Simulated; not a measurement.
# LaPb3 (Pm-3m): electron–phonon coupling and resistivity, part 2 of 3

How good a conductor is LaPb3 (Pm-3m) when only phonons scatter, and how much computing does the answer need?

DFT PBEsol, scalar-relativistic, plane waves, PAW.

So far. Step 2 (Relaxing cell and atoms): The largest force is now zero by symmetry and the largest stress component 0.0027 GPa, small enough for phonons. The relaxed cell has a = 4.881 Å (conventional setting).

### Step 3. Lattice stability: q 2×2×2, k 4×4×4

Before any scattering is computed, the phonons show whether the structure is a minimum.

Contents of input.yaml:

```yaml
crystal:
  lattice:
    - [4.8810664078, 0.0, 0.0]
    - [0.0, 4.8810664078, 0.0]
    - [0.0, 0.0, 4.8810664078]
  atoms:
    - { symbol: La, position: [0.0, 0.0, 0.0] }
    - { symbol: Pb, position: [0.0, 0.5, 0.5] }
    - { symbol: Pb, position: [0.5, 0.0, 0.5] }
    - { symbol: Pb, position: [0.5, 0.5, 0.0] }
kpoints:
  mp_grid: { grid: [4, 4, 4] }
hamiltonian:
  xc: pbesol
scf:
  occupations: { method: methfessel_paxton, width: 0.2 }
output:
  eigenvalues: true
phonons:
  method: dfpt
  qmesh: [2, 2, 2]
  temperatures: { t_max: 1000, t_step: 50 }
  qpath:
    path:
      - [[0.0, 0.0, 0.0], [0.0, 0.5, 0.0], [0.5, 0.5, 0.0], [0.0, 0.0, 0.0], [0.5, 0.5, 0.5], [0.0, 0.5, 0.0]]
      - [[0.5, 0.5, 0.5], [0.5, 0.5, 0.0]]
    npoints: 10
```

On the command line:

```bash
$ dft run input.yaml --threads 8 --pin off --max-ram 16384MiB --backend cpu --events-out ev --progress --plain --runs-dir out
```

Numbers of over 12 decimals in the logs are rounded to 6 here.

What it wrote:

```text
[...]
Crystal: 4 atoms, lattice volume = 116.290 Å³
Basis set: ecut = 420 eV, 2301 PW (Γ), exchange–correlation on 72×72×72 points (8 copies of the dense FFT grid, shifted against one another)
Bands: 32, of which v1, the nominal top of the filled ones, is band 27 counted from 1 (26 counted from 0)
Symmetry: 48 space group operations
k-points: 10 of 64
[...]
SCF iter   1: F=—  HF=-41427.914561 eV  |F-HF|=—  |Δ(HF+E_count)|=         —  Δρ=3.87e-3  dr2=4.46e-2  ethr=1.77e-3  ⟨swp⟩=5.3  Hψ=1198  notcnv=0
[...]
SCF iter   9: F=-41427.906704 eV  HF=-41427.906704 eV  |F-HF|=1.46e-11  |Δ(HF+E_count)|=    0.00e0  S|Δr|=    0.00e0  Δρ=3.55e-8  dr2=1.47e-12  ethr=1.00e-12  ⟨swp⟩=8.8  Hψ=1629  notcnv=0
SCF 1 converged in 9 iterations: F = -41427.906704 eV  dr2 = 1.47e-12
[...]
phonons: the bands overlap, so this run is a metal and interpolates without the dipole-dipole term. If the crystal is really an insulator or semiconductor, its LO-TO splitting is missing
NSCF: frozen V_eff on 10 k-points
[...]
DFPT response loops at q = (0, 0, 0) (fractional): preconditioner auto → Kerker (q_TF=auto, 2.393 Å⁻¹) (partly filled bands, converged f_vac=0.000); β = 1.00, the filter's whole step (`scf.mixing.beta` (0.50) is not read by the response loops under this deck's `scf.mixing.preconditioner`; to damp them name `kerker` or `kerker_dos`, under which they read `scf.mixing.beta`, and type it under 1.00, their step now; both keys bind the ground state too); Broyden in place of MSR1
[...]
SCF converged after 9 iterations
Stability not checked: this state was not tested for a lower state beside it, because cold or Methfessel-Paxton smearing, or corrected tetrahedra, fill the levels in a way that the test cannot read (fill_not_monotonic; see scf.lower_state_search)
Free energy (F): -41427.906704 eV
[...]
Internal energy: -41427.897072 eV  (E = F + TS)
E sigma→0 (E₀):  -41427.904296 eV
Entropy (-TS):   -0.009632 eV (-2.408 meV/atom)
Fermi energy:    12.305394 eV
[...]
--- Band table (eV; the first three rows and the last of 10) ---
  k-point 0: bands = [... 23 lower, 9.8106, 9.8106, 13.0128, 13.0128, 13.0128, 13.7839, 13.7839, 13.9338, ... 1 higher]
  k-point 1: bands = [... 23 lower, 9.8279, 10.6151, 11.3442, 12.4040, 12.4040, 13.8970, 13.9393, 13.9712, ... 1 higher]
  k-point 2: bands = [... 23 lower, 9.7787, 10.4399, 12.0283, 12.3252, 12.3252, 13.0580, 13.9421, 13.9848, ... 1 higher]
  k-point 9: bands = [... 23 lower, 9.6212, 9.6212, 9.6212, 13.8372, 13.8372, 13.8372, 13.9495, 13.9495, ... 1 higher]
--- Phonons (Γ-DFPT): 3 representative perturbations + reference (Σ response iterations 9) ---
  ASR residual: 8.497e-5 → 0.000e0 eV/Å²; symmetrization residual: 2.655e-5 eV/Å²
  ASR residual per site (eV/Å²): 6.19e-5 8.50e-5 8.50e-5 8.50e-5
  Γ frequencies (cm⁻¹): 0.00 0.00 0.00 54.35 54.35 54.35 64.53 64.53 64.53 105.68 105.68 105.68
--- Phonons (arbitrary-q DFPT): 4 irreducible q on the 2×2×2 mesh ---
  q = [0.0000, 0.0000, 0.0000] (star 1, of the zone-centre solve; hermiticity 1.44e-5, symmetrization 6.01e-12): -0.00 -0.00 0.00 54.35 54.35 54.35 64.53 64.53 64.53 105.68 105.68 105.68
  q = [0.0000, 0.0000, -0.5000] (star 3, 7 solved perturbations in 171 linear systems a pass and spin channel, the states on 27 of 64 k-point pairs; hermiticity 1.10e-5, symmetrization 7.50e-12): 37.10 37.10 47.22 47.22 51.48 62.71 62.71 63.94 69.94 82.02 97.25 97.25
[...]
sum rule: each row above includes the acoustic sum rule's correction from the zone centre's row sums; it moved no ω² by more than (0.35 cm⁻¹)²
  mesh force constants: q→R imaginary residual 1.83e-17; ASR residual 8.497e-5 → 0.000e0 eV/Å²; symmetrization residual 4.885e-15 eV/Å²
  interpolated dispersion: 62 rows × 12 modes
  density of states and harmonic sums: on the 14×14×14 q-mesh, interpolated from the force constants of a 2×2×2 supercell (no non-analytic term)
  largest difference from the sums on the solved wave vectors: F 8.97e-2 eV, S 1.22e-4 and C_V 3.22e-5 eV/K
  zero-point energy: 0.046584 eV/cell   skipped modes (ω ≤ 0): 3   left out of the sums: 9.11e-5 of the cell's modes: C_V's classical limit lies that fraction below 3 k_B per atom; for a crystal, a wire or a layer, F and S can be off by more, and a phonons.interpolated_qmesh denser along its periods is the remedy for the sampling
```

The job ended after 41 s (8 threads of Arm Neoverse V1, shared host; peak memory 0.9 GiB).

In the SCF lines HF is the Harris–Foulkes energy and dr2 the Hartree energy of the density residual, in eV; the loop may stop once dr2 is under the threshold and the program's other checks hold. Hψ counts applications of the Hamiltonian.

Numbers from this step:

```yaml
zero_point_energy: 0.04658 eV/cell
share_of_imaginary_modes_in_the_plain_interpolation_between_solved_wavevectors: 0
highest_frequency_solved_or_plainly_interpolated: 116.7 cm⁻¹
debye_temperature_second_moment: 124 K
```

Solved on the 2×2×2 mesh alone; all other wavevectors are interpolated. Phonon branches along the path, in cm⁻¹:

| point | branch 1 | branch 2 | branch 3 | branch 4 | branch 9 | branch 10 | branch 11 | branch 12 |
| --- | --- | --- | --- | --- | --- | --- | --- | --- |
| Γ | 0 | 0 | 0 | 54 | 64 | 106 | 106 | 106 |
| halfway | 23 | 23 | 40 | 52 | 64 | 97 | 102 | 102 |
| X | 37 | 37 | 47 | 47 | 70 | 82 | 97 | 97 |
| halfway | 36 | 46 | 46 | 52 | 78 | 84 | 90 | 95 |
| M | 37 | 40 | 40 | 50 | 75 | 75 | 92 | 92 |
| halfway | 29 | 37 | 45 | 48 | 69 | 91 | 96 | 99 |
| Γ | 0 | 0 | 0 | 54 | 64 | 106 | 106 | 106 |
| halfway | 30 | 30 | 46 | 46 | 76 | 81 | 102 | 102 |
| R | 12 | 12 | 12 | 32 | 55 | 117 | 117 | 117 |
| halfway | 31 | 38 | 42 | 44 | 68 | 95 | 98 | 105 |
| X | 37 | 37 | 47 | 47 | 70 | 82 | 97 | 97 |
| jump to R | 12 | 12 | 12 | 32 | 55 | 117 | 117 | 117 |
| halfway | 30 | 30 | 35 | 38 | 60 | 105 | 107 | 107 |
| M | 37 | 40 | 40 | 50 | 75 | 75 | 92 | 92 |

Lowest modes at the softest wavevector of the mesh. Modes at q = (0.500, 0.500, 0.500), with each element's share of the kinetic energy:

| mode | frequency (cm⁻¹) | La % | Pb % |
| --- | --- | --- | --- |
| 1 | 11.5 | 44 | 56 |
| 2 | 11.5 | 44 | 56 |
| 3 | 11.5 | 44 | 56 |
| 4 | 32.5 | 0 | 100 |
| 5 | 32.5 | 0 | 100 |
| 6 | 53.5 | 0 | 100 |

Displacements in mode 3 (11.5 cm⁻¹), the largest set to 1, in the home cell:
```
La1 0.00 0.66 1.00
Pb2 0.00 0.66 0.43
Pb3 0.66 0.00 0.00
Pb4 0.43 0.00 0.00
```

Displacements in mode 6 (53.5 cm⁻¹), the largest set to 1, in the home cell:
```
La1  0.00  0.00  0.00
Pb2  0.00 -1.00  0.68
Pb3  1.00  0.00  0.06
Pb4 -0.68 -0.06  0.00
```

Among the solved wavevectors the lowest mode, translations apart, is 11.5 cm⁻¹, so these are real on this k mesh.

### Step 4. Resistivity: q 2×2×2, k 4×4×4, scattering 8×8×8

A first run on coarse meshes.

input.yaml: that of step 3 with these lines changed.

```diff
@@ -27 +27,6 @@
     npoints: 10
+  electrical_resistivity:
+    mesh: [8, 8, 8]
+    temperatures: [20.0, 50.0, 80.0, 100.0, 150.0, 200.0, 273.0, 300.0, 400.0, 500.0, 600.0, 800.0]
+  superconductivity: { mesh: [8, 8, 8], eliashberg_equations: false }
+  electron_occupations: "off"
```

What it wrote:

```text
[...]
Crystal: 4 atoms, lattice volume = 116.290 Å³
Basis set: ecut = 420 eV, 2301 PW (Γ), exchange–correlation on 72×72×72 points (8 copies of the dense FFT grid, shifted against one another)
Bands: 32, of which v1, the nominal top of the filled ones, is band 27 counted from 1 (26 counted from 0)
Symmetry: 48 space group operations
k-points: 10 of 64
[...]
SCF iter   1: F=—  HF=-41427.914561 eV  |F-HF|=—  |Δ(HF+E_count)|=         —  Δρ=3.87e-3  dr2=4.46e-2  ethr=1.77e-3  ⟨swp⟩=5.3  Hψ=1198  notcnv=0
[...]
SCF iter   9: F=-41427.906704 eV  HF=-41427.906704 eV  |F-HF|=1.46e-11  |Δ(HF+E_count)|=    0.00e0  S|Δr|=    0.00e0  Δρ=3.55e-8  dr2=1.47e-12  ethr=1.00e-12  ⟨swp⟩=8.8  Hψ=1629  notcnv=0
SCF 1 converged in 9 iterations: F = -41427.906704 eV  dr2 = 1.47e-12
[...]
SCF iter   1: F=—  HF=-41427.914561 eV  |F-HF|=—  |Δ(HF+E_count)|=         —  Δρ=3.87e-3  dr2=4.46e-2  ethr=1.77e-3  ⟨swp⟩=5.3  Hψ=1198  notcnv=0
[...]
SCF iter   9: F=-41427.906704 eV  HF=-41427.906704 eV  |F-HF|=1.46e-11  |Δ(HF+E_count)|=    0.00e0  S|Δr|=    0.00e0  Δρ=3.51e-8  dr2=1.46e-12  ethr=1.00e-12  ⟨swp⟩=2.8  Hψ=738  notcnv=0
SCF 2 converged in 9 iterations: F = -41427.906704 eV  dr2 = 1.46e-12
[...]
SCF converged after 9 iterations
[...]
Free energy (F): -41427.906704 eV
[...]
Internal energy: -41427.897072 eV  (E = F + TS)
E sigma→0 (E₀):  -41427.904296 eV
Entropy (-TS):   -0.009632 eV (-2.408 meV/atom)
Fermi energy:    12.305394 eV
[...]
--- Band table (eV; the first three rows and the last of 10) ---
  k-point 0: bands = [... 23 lower, 9.8106, 9.8106, 13.0128, 13.0128, 13.0128, 13.7839, 13.7839, 13.9338, ... 1 higher]
  k-point 1: bands = [... 23 lower, 9.8279, 10.6151, 11.3442, 12.4040, 12.4040, 13.8970, 13.9393, 13.9712, ... 1 higher]
  k-point 2: bands = [... 23 lower, 9.7787, 10.4399, 12.0283, 12.3252, 12.3252, 13.0580, 13.9421, 13.9848, ... 1 higher]
  k-point 9: bands = [... 23 lower, 9.6212, 9.6212, 9.6212, 13.8372, 13.8372, 13.8372, 13.9495, 13.9495, ... 1 higher]
[...]
ASR residual: 9.012e-6 → 0.000e0 eV/Å²; symmetrization residual: 1.201e-7 eV/Å²
  ASR residual per site (eV/Å²): 8.18e-7 9.01e-6 9.01e-6 9.01e-6
[...]
--- Phonons (arbitrary-q DFPT): 4 irreducible q on the 2×2×2 mesh ---
[...]
interpolated dispersion: 62 rows × 12 modes
[...]
--- Electrical resistivity: potentials and phonons of a 2×2×2 supercell ---
  scattering by harmonic phonons alone, with no dipole-dipole term; scattering by other electrons, impurities, surfaces and spin disorder is left out, and so is spin–orbit coupling
  the resistivity is that of a variational response, whose dependence on the energy is improved iteratively
  at the Fermi level of each mesh (of a tensor a third of its trace):
           mesh   spin    states/(eV spin)  plasma energy (eV)         λ      λ_tr    ħω_log (meV)
          8×8×8                     1.0980              6.4071    0.7682    0.8260           5.898
          4×4×4                     1.2787              6.2857    0.8511    1.0903           5.675
  resistivity on the deck's mesh, µΩ·cm:
     T (K)       trace/3  mesh converged            xx            yy            zz    lowest order   relaxation time
     20.00     6.0435e-1              no     6.0435e-1     6.0435e-1     6.0435e-1       7.2804e-1         5.2892e-1
     50.00      3.2894e0              no      3.2894e0      3.2894e0      3.2894e0        3.3895e0          3.0017e0
     80.00      5.9737e0              no      5.9737e0      5.9737e0      5.9737e0        6.0724e0          5.5183e0
    100.00      7.7355e0              no      7.7355e0      7.7355e0      7.7355e0        7.8691e0          7.1708e0
    150.00      1.2215e1              no      1.2215e1      1.2215e1      1.2215e1        1.2537e1          1.1374e1
    200.00      1.6825e1              no      1.6825e1      1.6825e1      1.6825e1        1.7388e1          1.5711e1
    273.00      2.3684e1              no      2.3684e1      2.3684e1      2.3684e1        2.4531e1          2.2176e1
    300.00      2.6251e1              no      2.6251e1      2.6251e1      2.6251e1        2.7162e1          2.4600e1
    400.00      3.5645e1              no      3.5645e1      3.5645e1      3.5645e1        3.6851e1          3.3484e1
    500.00      4.5137e1              no      4.5137e1      4.5137e1      4.5137e1        4.6546e1          4.2483e1
    600.00      5.4712e1              no      5.4712e1      5.4713e1      5.4713e1        5.6337e1          5.1584e1
    800.00      7.4135e1              no      7.4135e1      7.4135e1      7.4135e1        7.6340e1          7.0109e1
  mean free path at 20 K (of a tensor a third of its trace): 231 nm by what each carries, 192 by the Fermi surface alone
  Hall coefficient in a weak field at 20 K (a third of the trace): 3.320e-11 m³/C (how far it moves between the two finest meshes is not known); by each state's relaxation time: 4.582e-11 m³/C; by a constant relaxation time: 1.756e-11 m³/C
[...]
the resistivity times a path that all electrons share, by the Fermi surface of the deck's mesh alone (a third of the trace): 1.158e-15 Ω·m²
  not converged in the mesh (λ; λ_tr; the resistivity at 20 K by 68.84 %; the resistivity at 50 K by 39.47 %; the resistivity at 80 K by 36.59 %; the resistivity at 100 K by 36.56 %; the resistivity at 150 K by 35.76 %; the resistivity at 200 K by 34.37 %; the resistivity at 273 K by 30.17 %; the resistivity at 300 K by 30.48 %; the resistivity at 400 K by 27.32 %; the resistivity at 500 K by 24.30 %; the resistivity [...]
  vibrations of 8 cells: unjudged by the run; compare a larger repeat
  the changes of the potential over all sites missed a rigid shift's by 0.00 % (the site terms' by 0.05 %)
  between the force constants' wavevectors the phonons are obtained by Fourier interpolation alone: phonons.electron_occupations is off
--- Superconductivity: potentials and phonons of a 2×2×2 supercell ---
  pairing by harmonic phonons, in the closed forms alone; spin fluctuations are left out, and so is spin–orbit coupling
           mesh         λ    ħω_log (meV)  μ* declared at (meV)
          8×8×8    0.7682           5.898                7.152
          4×4×4    0.8511           5.675                7.144
  λ by the species' shares of the modes' patterns: La 0.1969, Pb 0.5714
  transition temperature on the deck's mesh (K), isotropic and anisotropic, restricted to the Fermi surface (FSR) and over the full bandwidth (FBW), and the last with the density of states resolved in a narrower window:
        μ*   McMillan   Allen–Dynes      iso. FSR      iso. FBW    aniso. FSR    aniso. FBW  narrow window
      0.08      3.370         3.535             -             -             -             -              -
      0.10      2.946         3.076             -             -             -             -              -
      0.12      2.541         2.643             -             -             -             -              -
      0.13      2.346         2.437             -             -             -             -              -
      0.14      2.157         2.237             -             -             -             -              -
      0.16      1.799         1.860             -             -             -             -              -
      0.20      1.168         1.203             -             -             -             -              -
  not judged without the Eliashberg equations: between neighbouring meshes, the two finest first, λ moves by 10.79 %
  vibrations of 8 cells: unjudged by the run; compare a larger repeat
[...]
```

The job ended after 68 s (8 threads; peak memory 1.6 GiB; 7.8 min of CPU time).

This step gave:

```
resistivity at 300 K                 : 26.25 μΩ cm
coupling constant λ                  : 0.7682
density of states at the Fermi level : 1.098 states/eV a spin and cell
log mean phonon energy ħω_log        : 5.898 meV
transport coupling constant λ_tr     : 0.826, 0.826, 0.826 (xx, yy, zz)
Drude plasma energy                  : 6.407, 6.407, 6.407 eV (xx, yy, zz)
resistivity times mean free path     : 11.58, 11.58, 11.58 × 10⁻¹⁶ Ω m² (xx, yy, zz)
second-moment phonon energy ħω₂      : 7.152 meV
```

The Eliashberg function α²F by phonon energy; read off at these points:

| phonon energy (meV) | α²F | α²F tr |
| --- | --- | --- |
| 0.06 | 0 | 0 |
| 0.40 | 0 | 0 |
| 0.85 | 1.0e-4 | 1.0e-4 |
| 1.19 | 5.0e-4 | 5.0e-4 |
| 1.64 | 0.0054 | 0.0106 |
| 1.98 | 0.022 | 0.0473 |
| 2.43 | 0.0527 | 0.0868 |
| 2.77 | 0.0773 | 0.112 |
| 3.11 | 0.101 | 0.138 |
| 3.56 | 0.166 | 0.206 |
| 3.90 | 0.230 | 0.273 |
| 4.35 | 0.284 | 0.318 |
| 4.69 | 0.194 | 0.203 |
| 5.14 | 0.244 | 0.262 |
| 5.48 | 0.302 | 0.308 |
| 5.71 | 0.391 | 0.392 |
| 5.82 | 0.344 | 0.359 |
| 6.27 | 0.247 | 0.275 |
| 6.61 | 0.385 | 0.487 |
| 7.06 | 0.495 | 0.621 |
| 7.18 | 0.572 | 0.636 |
| 7.40 | 0.434 | 0.416 |
| 7.74 | 0.524 | 0.405 |
| 7.85 | 0.365 | 0.280 |
| 7.97 | 0.466 | 0.379 |
| 8.19 | 0.274 | 0.222 |
| 8.65 | 0.150 | 0.124 |
| 8.98 | 0.162 | 0.143 |
| 9.32 | 0.168 | 0.154 |
| 9.78 | 0.0034 | 0.0032 |
| 10.12 | 0.0261 | 0.021 |
| 10.57 | 0.207 | 0.171 |
| 10.91 | 0.168 | 0.139 |
| 11.36 | 0.163 | 0.134 |
| 11.70 | 0.227 | 0.192 |
| 12.04 | 0.374 | 0.319 |
| 12.38 | 0.439 | 0.378 |
| 12.49 | 0.336 | 0.286 |
| 12.83 | 0.142 | 0.118 |
| 13.28 | 0.0674 | 0.051 |
| 13.62 | 0.0413 | 0.0309 |
| 14.07 | 0.0217 | 0.0157 |
| 14.41 | 4.0e-4 | 4.0e-4 |

Some states were left unconverged by the eigensolver. By its own test the run is not converged in the mesh. λ = 0.768 and 26.2 μΩ cm at 300 K. The run's own test puts 30 % between its two finest meshes on the component of the resistivity at 300 K that moves most, so it is not converged. By the run's own test λ moves by 11 % between its two finest scattering meshes.

### Step 5. Electron–phonon run: q 2×2×2, k 4×4×4, scattering 8×8×8

The next rung changes the phonon self-energy between the q points, now taken in.

input.yaml: that of step 4 with these lines changed.

```diff
@@ -30,3 +30,2 @@
     temperatures: [20.0, 50.0, 80.0, 100.0, 150.0, 200.0, 273.0, 300.0, 400.0, 500.0, 600.0, 800.0]
-  superconductivity: { mesh: [8, 8, 8], eliashberg_equations: false }
-  electron_occupations: "off"
+  superconductivity: { mesh: [8, 8, 8] }
```

What it wrote:

```text
[...]
Crystal: 4 atoms, lattice volume = 116.290 Å³
Basis set: ecut = 420 eV, 2301 PW (Γ), exchange–correlation on 72×72×72 points (8 copies of the dense FFT grid, shifted against one another)
Bands: 32, of which v1, the nominal top of the filled ones, is band 27 counted from 1 (26 counted from 0)
Symmetry: 48 space group operations
k-points: 10 of 64
[...]
gaps at the Fermi level over the full bandwidth under μ* = 0.1, 0.347 K: 0.099 to 0.280 meV
[...]
not converged in the mesh (λ, the transition temperature): between neighbouring meshes, the two finest first, λ moves by 6.14 % and the anisotropic transition temperature over the full bandwidth at μ* = 0.13 by 41.86 %; converged means that the two finest part by at most 2.00 % and 5.00 %
  vibrations of 8 cells: unjudged by the run; compare a larger repeat
[...]
[key lines of the parts left out:]
SCF converged after 9 iterations
Free energy (F): -41427.906704 eV
Fermi energy:    12.305394 eV
```

Wall time 3.3 min (8 threads); peak memory 5 GiB.

This step gave:

* resistivity at 300 K: 17.33 μΩ cm
* coupling constant λ: 0.5442
* log mean phonon energy ħω_log: 7.536 meV
* transport coupling constant λ_tr: 0.5399, 0.5399, 0.5399 (xx, yy, zz)
* second-moment phonon energy ħω₂: 8.497 meV

Resistivity, by row:

| T (K) | ρ_xx (μΩ cm) | ρ_yy | ρ_zz | ρ by Ziman's lowest order, mean | ρ by relaxation times, mean | within 2 % of the coarser mesh |
| --- | --- | --- | --- | --- | --- | --- |
| 20 | 0.2218 | 0.2218 | 0.2218 | 0.2993 | 0.2201 | no |
| 50 | 1.92 | 1.92 | 1.92 | 2.012 | 1.879 | no |
| 80 | 3.746 | 3.746 | 3.746 | 3.823 | 3.69 | no |
| 100 | 4.936 | 4.936 | 4.936 | 5.034 | 4.87 | no |
| 150 | 7.943 | 7.943 | 7.943 | 8.175 | 7.853 | no |
| 200 | 11.04 | 11.04 | 11.04 | 11.44 | 10.92 | no |
| 273 | 15.63 | 15.63 | 15.63 | 16.25 | 15.48 | no |
| 300 | 17.33 | 17.33 | 17.33 | 18.02 | 17.16 | no |
| 400 | 23.64 | 23.64 | 23.64 | 24.56 | 23.43 | yes |
| 500 | 30.11 | 30.11 | 30.11 | 31.11 | 29.87 | yes |
| 600 | 36.61 | 36.61 | 36.61 | 37.74 | 36.33 | no |
| 800 | 49.79 | 49.79 | 49.79 | 51.32 | 49.46 | no |

The run reports squared frequencies that differ by up to 94 % between the solve mesh and the fine mesh. Some states were left unconverged by the eigensolver. By its own test the run is not converged in the mesh. λ = 0.544 and 17.3 μΩ cm at 300 K, against 0.768 and 26.2 in the run with q 2×2×2, k 4×4×4, scattering 8×8×8 (-29.2 % and -34.0 %). N(E_F) moves by +0.0 % and the coupling-weighted phonon energy by +18.8 %; λ goes as N/ω², which would give -29.2 % if the matrix elements stayed.

(Part 2 of 3 ends here.)

[Logs are printed without paths, hosts, clocks, repeated set-up lines and the standing remarks that a program may print on its own settings, such as how far it seeks lower states.]

[Hosts, paths, dates, database ids (printed as entryN), source tags and the programs' standing remarks are cut or masked in the printed files.]
